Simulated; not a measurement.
# 1T-TaSeTe bilayer (AA) in a perpendicular field, part 2 of 3

What dipole does a perpendicular field induce in the 1T-TaSeTe bilayer (AA)? A positive field points along +c.

Plane-wave DFT, PBE-D3(BJ), built-in PAW (the session's first sound run).

So far. Step 2 (Relaxing the slab): The lattice constant a goes from 3.828 to 3.540 Å.

## Step 3: Single point, field 0, start network

A sawtooth potential applies the field, turning back in the middle of the vacuum. With the dipole correction the typed value is the field outside the slab. The induced dipole is small, so the SCF threshold is tight.

The cell differs from the one that the last finished run ended in (c 51.621 → 27.947 Å).

input.yaml

```yaml
crystal:
  lattice:
    - [3.5399361498, 0.0, 0.0]
    - [-1.7699680749, 3.0656746335, 0.0]
    - [0.0, 0.0, 27.9466230842]
  atoms:
    - { symbol: Te, position: [0.6666666667, 0.3333333333, 0.322042487] }
    - { symbol: Ta, position: [0.0, 0.0, 0.3903109201] }
    - { symbol: Se, position: [0.3333333333, 0.6666666667, 0.4474971397] }
    - { symbol: Te, position: [0.6666666667, 0.3333333333, 0.5524664156] }
    - { symbol: Ta, position: [0.0, 0.0, 0.6202168374] }
    - { symbol: Se, position: [0.3333333333, 0.6666666667, 0.677957513] }
kpoints:
  mp_grid: { grid: [12, 12, 1] }
  band_path:
    path: [[0, 0, 0], [0.5, 0, 0], [0.33333333, 0.33333333, 0], [0, 0, 0]]
    npoints: 16
hamiltonian:
  xc: pbe
  dispersion: d3bj
scf:
  occupations: { method: fermi_dirac, width: 0.05 }
  convergence: { dr2_threshold: 1.0e-10 }
efield:
  axis: 3
  dipole_correction: true
  ramp_position: 0.97
  ramp_width: 0.06
  amplitude: 0
output:
  dos: { projected: true, e_range: [-6, 5] }
  bader: true
  write_potential: true
  write_density: true
  volumetric_format: npy
  elf: true
```

Launch:

```
dft run input.yaml --threads 4 --pin off --max-ram 12288MiB --backend cpu --events-out ev --progress --plain --runs-dir out
```

Numbers of over 12 decimals in the logs are rounded to 6 here.

Log:

```text
[...]
Crystal: 6 atoms, lattice volume = 303.285 Å³
Basis set: ecut = 420 eV, 5847 PW (Γ)
Bands: 54, of which v1, the nominal top of the filled ones, is band 45 counted from 1 (44 counted from 0)
Symmetry: 6 space group operations
[...]
k-points: 19 of 144 (time reversal used)
[...]
SCF iter   1: F=—  HF=-44768.287142 eV  |F-HF|=—  |Δ(HF+E_count)|=         —  Δρ=3.57e-3  dr2=1.21e0  ethr=1.77e-3  p=-0.063 e·Å  D=-3.74e-2 V/Å  ΔV_dip=1.05 eV  dr2_dipole=5.75e-1  V_vac-E_F(+/−)=5.14/4.09 eV  ⟨swp⟩=8.2  Hψ=4189  notcnv=0  defer=8
efield: sawtooth ramp at fractional position 0.9700 (set: `efield.ramp_position`, or a place that a band, a saddle search or an elastic batch's reference lends), width 0.0600; the density the first Hamiltonian is built on has a dipole p = -0.063 e·Å; the dipole correction subtracts the counter field D = -3.74e-2 V/Å, which shifts the + side's vacuum level by +1.05 eV against the − side's; the planar-averaged density in the ramp window peaks in size at 1.3e-5 e/Å³
[...]
SCF iter   2: F=—  HF=-44768.268645 eV  |F-HF|=—  |Δ(HF+E_count)|=   1.85e-2  Δρ=8.72e-4  dr2=4.03e-2  ethr=1.34e-3  p=-0.039 e·Å  D=-2.33e-2 V/Å  ΔV_dip=0.65 eV  dr2_dipole=1.88e-2  V_vac-E_F(+/−)=4.85/4.20 eV  ⟨swp⟩=1.3  Hψ=1204  notcnv=0  defer=12
[...]
SCF iter  10: F=-44768.267075 eV  HF=-44768.267075 eV  |F-HF|=8.00e-11  |Δ(HF+E_count)|=  1.38e-10  Δρ=5.24e-8  dr2=1.47e-11  ethr=1.00e-12  p=-0.032 e·Å  D=-1.92e-2 V/Å  ΔV_dip=0.54 eV  dr2_dipole=6.64e-13  V_vac-E_F(+/−)=4.78/4.24 eV  ⟨swp⟩=9.8  Hψ=3033  notcnv=0
SCF 1 converged in 10 iterations: F = -44768.267075 eV  dr2 = 1.47e-11
[...]
NSCF: frozen V_eff on 49 k-points
efield: sawtooth ramp at fractional position 0.9700 (kept from the solve that this one continues, or follows in the run), width 0.0600; the density the first Hamiltonian is built on has a dipole p = -0.032 e·Å; the dipole correction subtracts the counter field D = -1.92e-2 V/Å, which shifts the + side's vacuum level by +0.54 eV against the − side's; the planar-averaged density in the ramp window peaks in size at 1.9e-6 e/Å³
WARN: The output density's exchange-correlation potential varies sharply where the density is thin. Do not read a vacuum level from v_tot or v_xc, or from such a field of the output density. On a cell that repeats whose density bears no net charge and no dipole along the vacuum's axis use v_es (v_loc + v_h of the components); under efield.dipole_correction with no amplitude use v_es + v_field, which holds any externa [...]
SCF converged after 10 iterations
Free energy (F): -44768.267075 eV
[...]
Internal energy: -44768.231793 eV  (E = F + TS)
E sigma→0 (E₀):  -44768.249434 eV
Entropy (-TS):   -0.035282 eV (-5.880 meV/atom)
Fermi energy:    3.436474 eV
Dipole field:    D = -0.019206 V/Å  (p = -0.032190 e·Å, saw-weighted, corrected)
Work function:   Φ+ = 4.7770 eV   Φ− = 4.2403 eV
Levels:          The Fermi level and band energies are counted from a zero that moves with the ramp; work functions are not
[...]
--- Band table (eV; the first three rows and the last of 19) ---
  k-point 0: bands = [... 41 lower, 3.6400, 3.6400, 3.6902, 3.6902, 4.0062, 4.0343, 4.0343, 4.1896, ... 5 higher]
  k-point 1: bands = [... 41 lower, 2.8564, 3.1840, 3.2700, 3.4144, 3.7409, 4.3426, 4.4770, 4.5865, ... 5 higher]
  k-point 2: bands = [... 41 lower, 2.0119, 2.6926, 2.7974, 3.2408, 3.4765, 4.4191, 4.8835, 4.9431, ... 5 higher]
  k-point 18: bands = [... 41 lower, 0.3317, 0.4420, 0.5191, 4.3331, 4.5994, 4.8293, 4.8454, 4.8838, ... 5 higher]
--- Bader charges: 6 sites ---
  site symbol  charge [e]  shift [e]
     0     Te     -0.5735     0.0010
     1     Ta      1.3591     0.0035
     2     Se     -0.8297     0.0025
     3     Te     -0.5371     0.0010
     4     Ta      1.3762     0.0035
     5     Se     -0.7950     0.0025
  estimated error of the sums over rays = 9.1e-4 e
```

Wall time 27 s (4 threads of Intel Xeon Platinum 8375C at 2.90GHz (Ice Lake), shared host); peak memory 1.1 GiB.

The column dr2 measures how far the density is from self-consistency, as an energy; F and HF (Harris–Foulkes) agree once it is small.

This step gave:

* energy at zero smearing: -44768.2494 eV
* work function, upper face: 4.777 eV
* work function, lower face: 4.240 eV
* dipole along the normal: -0.03219 e·Å
* step between the vacuum levels: 0.5367 eV

Running mean over a fixed 2.8 Å (it still follows the layers) of the planar mean; the ramp of the sawtooth is left out. The electron's electrostatic potential energy less the Fermi level by z:

```csv
z (Å),electron's electrostatic potential energy less the Fermi level (eV)
4,4.24
5,4.23
6,4.15
7,2.85
8,0.734
9,-2.53
10,-6.75
11,-8.36
12,-6.92
13,-1.78
14,-0.574
15,-1.20
16,-5.36
17,-8.04
18,-7.97
19,-3.26
20,1.05
21,4.00
22,4.74
23,4.77
24,4.78
```

The density of states has structure finer than the step of the table below, so its rows give means over 0.25 eV, whole bins alone (the curve runs from -6 to 1.99 eV). Peaks (eV: height): -4.950: 11.5, -4.680: 10.4, -3.660: 14.4, -3.350: 10.0, -3.130: 11.7, -2.800: 10.9, -2.660: 13.1.

Table of density of states by energy, zero at the Fermi level; means over each step:

```csv
energy (eV),density of states (states/eV a cell)
-5.75,2.62
-5.50,4.16
-5.25,2.61
-5.00,6.59
-4.75,4.41
-4.50,3.26
-4.25,3.11
-4.00,5.43
-3.75,5.82
-3.50,6.20
-3.25,6.90
-3.00,6.58
-2.75,8.48
-2.50,5.27
-2.25,5.13
-2.00,3.61
-1.75,3.52
-1.50,2.75
-1.25,2.43
-1.00,1.80
-0.75,2.28
-0.50,2.51
-0.25,3.18
0.00,4.36
0.25,3.29
0.50,1.69
0.75,0.904
1.00,4.83
1.25,4.72
1.50,4.67
1.75,4.16
```

Projected DOS per atom over height of the atomic layer and energy from the Fermi level. Layers: Te Ta Se Te Ta Se from below.

Ten even steps from '_' (0.09 states/eV) to '@' (1.66 states/eV), each cell a mean:
```
..@@__..@@__
::@@..::@@..
--%%..::##..
__..____..__
__==____==__
..%%....%%..
..++__..==..
..--__..--__
::::__....__
--::__--::..
==::..++::--
**::--**::==
##--==**++**
**##%%++**%%
==**##++++##
====##++**##
====##::::++
::......::++
==::====::**
++--**==::--
..--++==--::
..::--::....
```
Columns: height of the atomic layer (Å) from 9 to 18.9 (not evenly spaced); rows upwards: energy from the Fermi level (eV) from -5.96 to 1.96.

Electronic bands along the path, in eV, zero at the Fermi level:

```csv
point,band 41,band 42,band 43,band 44,band 45,band 46,band 47,band 48
Γ,-0.10,0.20,0.20,0.25,0.25,0.57,0.60,0.60
halfway,-2.27,-1.64,-1.02,-0.90,-0.57,-0.38,1.11,1.64
M,-2.89,-2.20,-1.15,-1.15,-0.92,-0.91,2.18,2.21
halfway,-3.10,-2.81,-2.67,-2.41,-0.05,0.36,1.79,2.00
K,-3.23,-3.10,-2.99,-2.92,0.90,1.16,1.39,1.41
halfway,-2.38,-2.30,-1.81,-1.55,0.03,0.26,0.89,1.12
Γ,-0.10,0.20,0.20,0.25,0.25,0.57,0.60,0.60
```

ELF in the ca plane at fractional y = 0.000, with atoms of Ta within 0.2 Å of it. It is the smooth field of the valence electrons, not physical close to the nuclei.

Values, 5 rows by 16 columns, each cell a mean:
```
0.00 0.00 0.00 0.00 0.00 0.03 0.15 0.32 0.44 0.56 0.26 0.13 0.05 0.26 0.31 0.57
0.00 0.00 0.00 0.00 0.02 0.22 0.55 0.56 0.36 0.27 0.58 0.44 0.22 0.55 0.51 0.25
0.00 0.00 0.00 0.00 0.03 0.37 0.67 0.53 0.49 0.38 0.68 0.56 0.31 0.56 0.56 0.33
0.00 0.00 0.00 0.00 0.01 0.14 0.45 0.54 0.34 0.33 0.49 0.35 0.17 0.50 0.45 0.34
0.00 0.00 0.00 0.00 0.00 0.01 0.09 0.24 0.46 0.50 0.23 0.09 0.03 0.19 0.29 0.49
```
Columns run along c (16.0 Å, from fractional 0.07 to 0.64 of the cell), rows up along a (3.5 Å). Atoms in or near the plane, at fractional coordinates: Ta at (0.39, 0.00), Ta at (0.62, 0.00).

Valence density in the ca plane at fractional y = 0.000, with atoms of Ta within 0.2 Å of it. It is the smooth field of the valence electrons, not physical close to the nuclei.

Ten steps, logarithmic in the rise over the least value, from '0' (0.0 e/Å³) to '9' (4.3 e/Å³), each cell a mean:
```
00000000000012233589997432110112234699997432
00000000000112334468885433211122334578875432
00000000000123444444544444321233444445544443
00000000001234555433334454432234554433344554
00000000001234555433334555432234555433334554
00000000000134454444444444322234454444444444
00000000000123344456765443221123444456754443
00000000000012233479997432211112334589986432
00000000000011233589998532110012234699997422
```
Columns run along c (16.0 Å, from fractional 0.13 to 0.71 of the cell), rows up along a (3.5 Å). Atoms in or near the plane, at fractional coordinates: Ta at (0.39, 0.00), Ta at (0.62, 0.00).

Electrostatic potential energy in the ca plane at fractional y = 0.000, with atoms of Ta within 0.2 Å of it. With pseudopotentials it is smooth inside the atoms' cores, unlike the true potential.

Values in eV, 5 rows by 16 columns, each cell a mean:
```
  8   8   8   8   8   8   6   4 -22 -39  -1   7   7   5  -5 -42
  8   8   8   8   8   7   3  -1  -1  -5   1   5   6  -1   0  -6
  8   8   8   8   8   7   1  -7   3   3  -1   3   5  -7  -1   3
  8   8   8   8   8   7   4   1  -5 -13   1   5   6   2   0 -14
  8   8   8   8   8   8   7   4 -27 -45  -3   7   7   6  -7 -47
```
Columns run along c (16.0 Å, from fractional 0.07 to 0.64 of the cell; values clipped at the 3rd and 97th percentile), rows up along a (3.5 Å). Atoms in or near the plane, at fractional coordinates: Ta at (0.39, 0.00), Ta at (0.62, 0.00).

The work function of the upper face is 4.78 eV.

## Step 4: Single point, field 0.1 V/Å

Changes to input.yaml since step 3:

```diff
@@ -26,8 +26,6 @@
   dipole_correction: true
-  ramp_position: 0.97
-  ramp_width: 0.06
-  amplitude: 0
+  ramp_position: 0.9606
+  ramp_width: 0.0723
+  amplitude: 0.1
 output:
-  dos: { projected: true, e_range: [-6, 5] }
-  bader: true
   write_potential: true
@@ -35,2 +33 @@
   volumetric_format: npy
-  elf: true
```

Log:

```text
[...]
Crystal: 6 atoms, lattice volume = 303.285 Å³
Basis set: ecut = 420 eV, 5847 PW (Γ)
Bands: 54, of which v1, the nominal top of the filled ones, is band 45 counted from 1 (44 counted from 0)
Symmetry: 6 space group operations
[...]
k-points: 19 of 144 (time reversal used)
[...]
k-point 0: bands = [... 41 lower, 3.6394, 3.6394, 3.6909, 3.6909, 4.0065, 4.0328, 4.0328, 4.1899, ... 5 higher]
  k-point 1: bands = [... 41 lower, 2.8571, 3.1828, 3.2702, 3.4183, 3.7410, 4.3435, 4.4756, 4.5872, ... 5 higher]
  k-point 2: bands = [... 41 lower, 2.0096, 2.6913, 2.7969, 3.2434, 3.4769, 4.4186, 4.8824, 4.9431, ... 5 higher]
  k-point 18: bands = [... 41 lower, 0.3406, 0.4340, 0.5161, 4.3297, 4.5992, 4.8286, 4.8442, 4.8844, ... 5 higher]
[key lines of the parts left out:]
SCF converged after 12 iterations
Free energy (F): -44768.267578 eV
Fermi energy:    3.436790 eV
Dipole field:    D = 0.025210 V/Å  (p = 0.042254 e·Å, saw-weighted, corrected)
```

The job ended after 18 s (4 threads; peak memory 0.93 GiB; 68 s of CPU time).

The dipole is 0.0423 e·Å, 0.0744 e·Å from its value without field.

## Step 5: Atoms held, field -0.1 V/Å

Changes to input.yaml since step 4:

```diff
@@ -28,3 +28,3 @@
   ramp_width: 0.0723
-  amplitude: 0.1
+  amplitude: -0.1
 output:
```

Log:

```text
[...]
Crystal: 6 atoms, lattice volume = 303.285 Å³
Basis set: ecut = 420 eV, 5847 PW (Γ)
Bands: 54, of which v1, the nominal top of the filled ones, is band 45 counted from 1 (44 counted from 0)
Symmetry: 6 space group operations
[...]
k-points: 19 of 144 (time reversal used)
[...]
k-point 0: bands = [... 41 lower, 3.6432, 3.6432, 3.6920, 3.6920, 4.0084, 4.0384, 4.0384, 4.1920, ... 5 higher]
  k-point 1: bands = [... 41 lower, 2.8583, 3.1876, 3.2723, 3.4130, 3.7434, 4.3440, 4.4808, 4.5883, ... 5 higher]
  k-point 2: bands = [... 41 lower, 2.0168, 2.6963, 2.8005, 3.2406, 3.4787, 4.4217, 4.8871, 4.9456, ... 5 higher]
  k-point 18: bands = [... 41 lower, 0.3255, 0.4518, 0.5256, 4.3389, 4.6021, 4.8327, 4.8491, 4.8859, ... 5 higher]
[key lines of the parts left out:]
SCF converged after 12 iterations
Free energy (F): -44768.274015 eV
Fermi energy:    3.438674 eV
Dipole field:    D = -0.063608 V/Å  (p = -0.106610 e·Å, saw-weighted, corrected)
```

It took 15 s on 4 threads; peak memory 0.96 GiB; 57 s of CPU time.

The dipole is -0.107 e·Å, -0.0744 e·Å from its value without field.

## Step 6: Single point, field 0.5 V/Å

Changes to input.yaml since step 5:

```diff
@@ -26,5 +26,5 @@
   dipole_correction: true
-  ramp_position: 0.9606
-  ramp_width: 0.0723
-  amplitude: -0.1
+  ramp_position: 0.9022
+  ramp_width: 0.1892
+  amplitude: 0.5
 output:
```

Log:

```text
[...]
Crystal: 6 atoms, lattice volume = 303.285 Å³
Basis set: ecut = 420 eV, 5847 PW (Γ)
Bands: 54, of which v1, the nominal top of the filled ones, is band 45 counted from 1 (44 counted from 0)
Symmetry: 6 space group operations
[...]
k-points: 19 of 144 (time reversal used)
[...]
k-point 0: bands = [... 41 lower, 3.6199, 3.6199, 3.6763, 3.6763, 3.9906, 4.0084, 4.0084, 4.1751, ... 5 higher]
  k-point 1: bands = [... 41 lower, 2.8436, 3.1609, 3.2545, 3.4157, 3.7244, 4.3277, 4.4524, 4.5737, ... 5 higher]
  k-point 2: bands = [... 41 lower, 1.9842, 2.6686, 2.7785, 3.2362, 3.4619, 4.3959, 4.8606, 4.9232, ... 5 higher]
  k-point 18: bands = [... 41 lower, 0.3600, 0.3808, 0.4918, 4.2989, 4.5808, 4.8086, 4.8231, 4.8691, ... 5 higher]
[key lines of the parts left out:]
SCF converged after 12 iterations
Free energy (F): -44768.344106 eV
Fermi energy:    3.420498 eV
Dipole field:    D = 0.203216 V/Å  (p = 0.340602 e·Å, saw-weighted, corrected)
```

The job ended after 15 s (4 threads; peak memory 0.95 GiB).

The dipole is 0.341 e·Å, 0.373 e·Å from its value without field.

## Step 7: Atoms held, field -0.3 V/Å

Changes to input.yaml since step 6:

```diff
@@ -26,6 +26,8 @@
   dipole_correction: true
-  ramp_position: 0.9022
-  ramp_width: 0.1892
-  amplitude: 0.5
+  ramp_position: 0.9581
+  ramp_width: 0.0774
+  amplitude: -0.3
 output:
+  dos: { projected: true, e_range: [-6, 5] }
+  bader: true
   write_potential: true
@@ -33 +35,2 @@
   volumetric_format: npy
+  elf: true
```

Log:

```text
[...]
Crystal: 6 atoms, lattice volume = 303.285 Å³
Basis set: ecut = 420 eV, 5847 PW (Γ)
Bands: 54, of which v1, the nominal top of the filled ones, is band 45 counted from 1 (44 counted from 0)
Symmetry: 6 space group operations
[...]
k-points: 19 of 144 (time reversal used)
[...]
k-point 18: bands = [... 41 lower, 0.3075, 0.4626, 0.5351, 4.3444, 4.6012, 4.8333, 4.8506, 4.8837, ... 5 higher]
--- Bader charges: 6 sites ---
  site symbol  charge [e]  shift [e]
     0     Te     -0.5563     0.0010
     1     Ta      1.3600     0.0035
     2     Se     -0.8298     0.0025
     3     Te     -0.5370     0.0011
     4     Ta      1.3736     0.0035
     5     Se     -0.8106     0.0025
  estimated error of the sums over rays = 9.1e-4 e
[key lines of the parts left out:]
SCF converged after 12 iterations
Free energy (F): -44768.310223 eV
Fermi energy:    3.436812 eV
Dipole field:    D = -0.152425 V/Å  (p = -0.255473 e·Å, saw-weighted, corrected)
```

The job ended after 27 s (4 threads; peak memory 1.1 GiB; 1.8 min of CPU time).

The dipole is -0.255 e·Å, -0.223 e·Å from its value without field.

## Step 8: Response, atoms held

This step: plane-wave DFT, PBE-D3(BJ), built-in PAW; response to a field along the normal, atoms held.

The dipoles give the slope, and the difference of two potentials shows where the field is screened.

This step gave:

- equivalent conductor thickness p/(ε₀AE): 12.41 Å
- distance between the outer atoms: 9.947 Å

Dipole of the cell against applied field:

```csv
applied field (V/Å),dipole of the cell (e·Å)
-0.300,-0.255
-0.100,-0.107
0.000,-0.0322
0.100,0.0423
0.500,0.341
```

Local field over the applied field, running mean. From the potentials at -0.1 and 0.1 V/Å; running mean over 2.5 Å. Local field over applied field against z:

```csv
z (Å),local field over applied field
4.5,0.996
5.0,0.990
5.5,0.974
6.0,0.935
6.5,0.853
7.0,0.715
7.5,0.545
8.0,0.371
8.5,0.211
9.0,0.0936
9.5,0.0442
10.0,0.0264
10.5,0.0181
11.0,0.0184
11.5,0.0187
12.0,0.00815
12.5,0.00110
13.0,-7.6e-4
13.5,-0.00237
14.0,-0.00395
14.5,-0.00589
15.0,-0.00733
15.5,-0.00519
16.0,0.00168
16.5,0.0122
17.0,0.0137
17.5,0.0198
18.0,0.0354
18.5,0.0682
19.0,0.152
19.5,0.299
20.0,0.473
20.5,0.647
21.0,0.805
21.5,0.912
22.0,0.965
22.5,0.987
23.0,0.995
23.5,0.998
```

Electrons, planar mean, per unit field. The induced electron density by z:

```csv
z (Å),induced electron density (e/Å³ per V/Å)
5,4.6e-5
6,3.2e-4
7,0.00177
8,0.00302
9,6.7e-4
10,-4.6e-4
11,7.7e-4
12,9.7e-5
13,-2.0e-5
14,1.6e-5
15,3.8e-5
16,-7.8e-5
17,-1.0e-4
18,4.6e-4
19,-5.9e-4
20,-0.00361
21,-0.00109
22,-1.6e-4
23,-2.1e-5
```

By hand: between -0.1 and 0.1 V/Å the dipole changes by 0.1489 e·Å, a slope of 0.7443 e·Å²/V. A perfect conductor of thickness t has p = ε₀AEt, so t = 180.95 × 0.7443 / 10.852 = 12.41 Å (e/ε₀ = 180.95 V·Å, A in Å²).

The induced dipole is that of a conductor 12.41 Å thick.

(Continued in part 3 of 3.)

[Logs are printed without paths, hosts, clocks, repeated set-up lines and the standing remarks that a program may print on its own settings, such as how far it seeks lower states.]

[Hosts, paths, dates, database ids (printed as entryN), source tags and the programs' standing remarks are cut or masked in the printed files.]

[Maps of the electrostatic potential energy from the program leave out the sawtooth potential of an applied field or a dipole correction, so their vacuum need not be flat; planar profiles and work functions include it.]

[The density of states shown here was stored with 400 of the rows of the run's finer table, so its peaks can read low, often by over a quarter, or be missed, and its means over a window can be off by a tenth or more.]
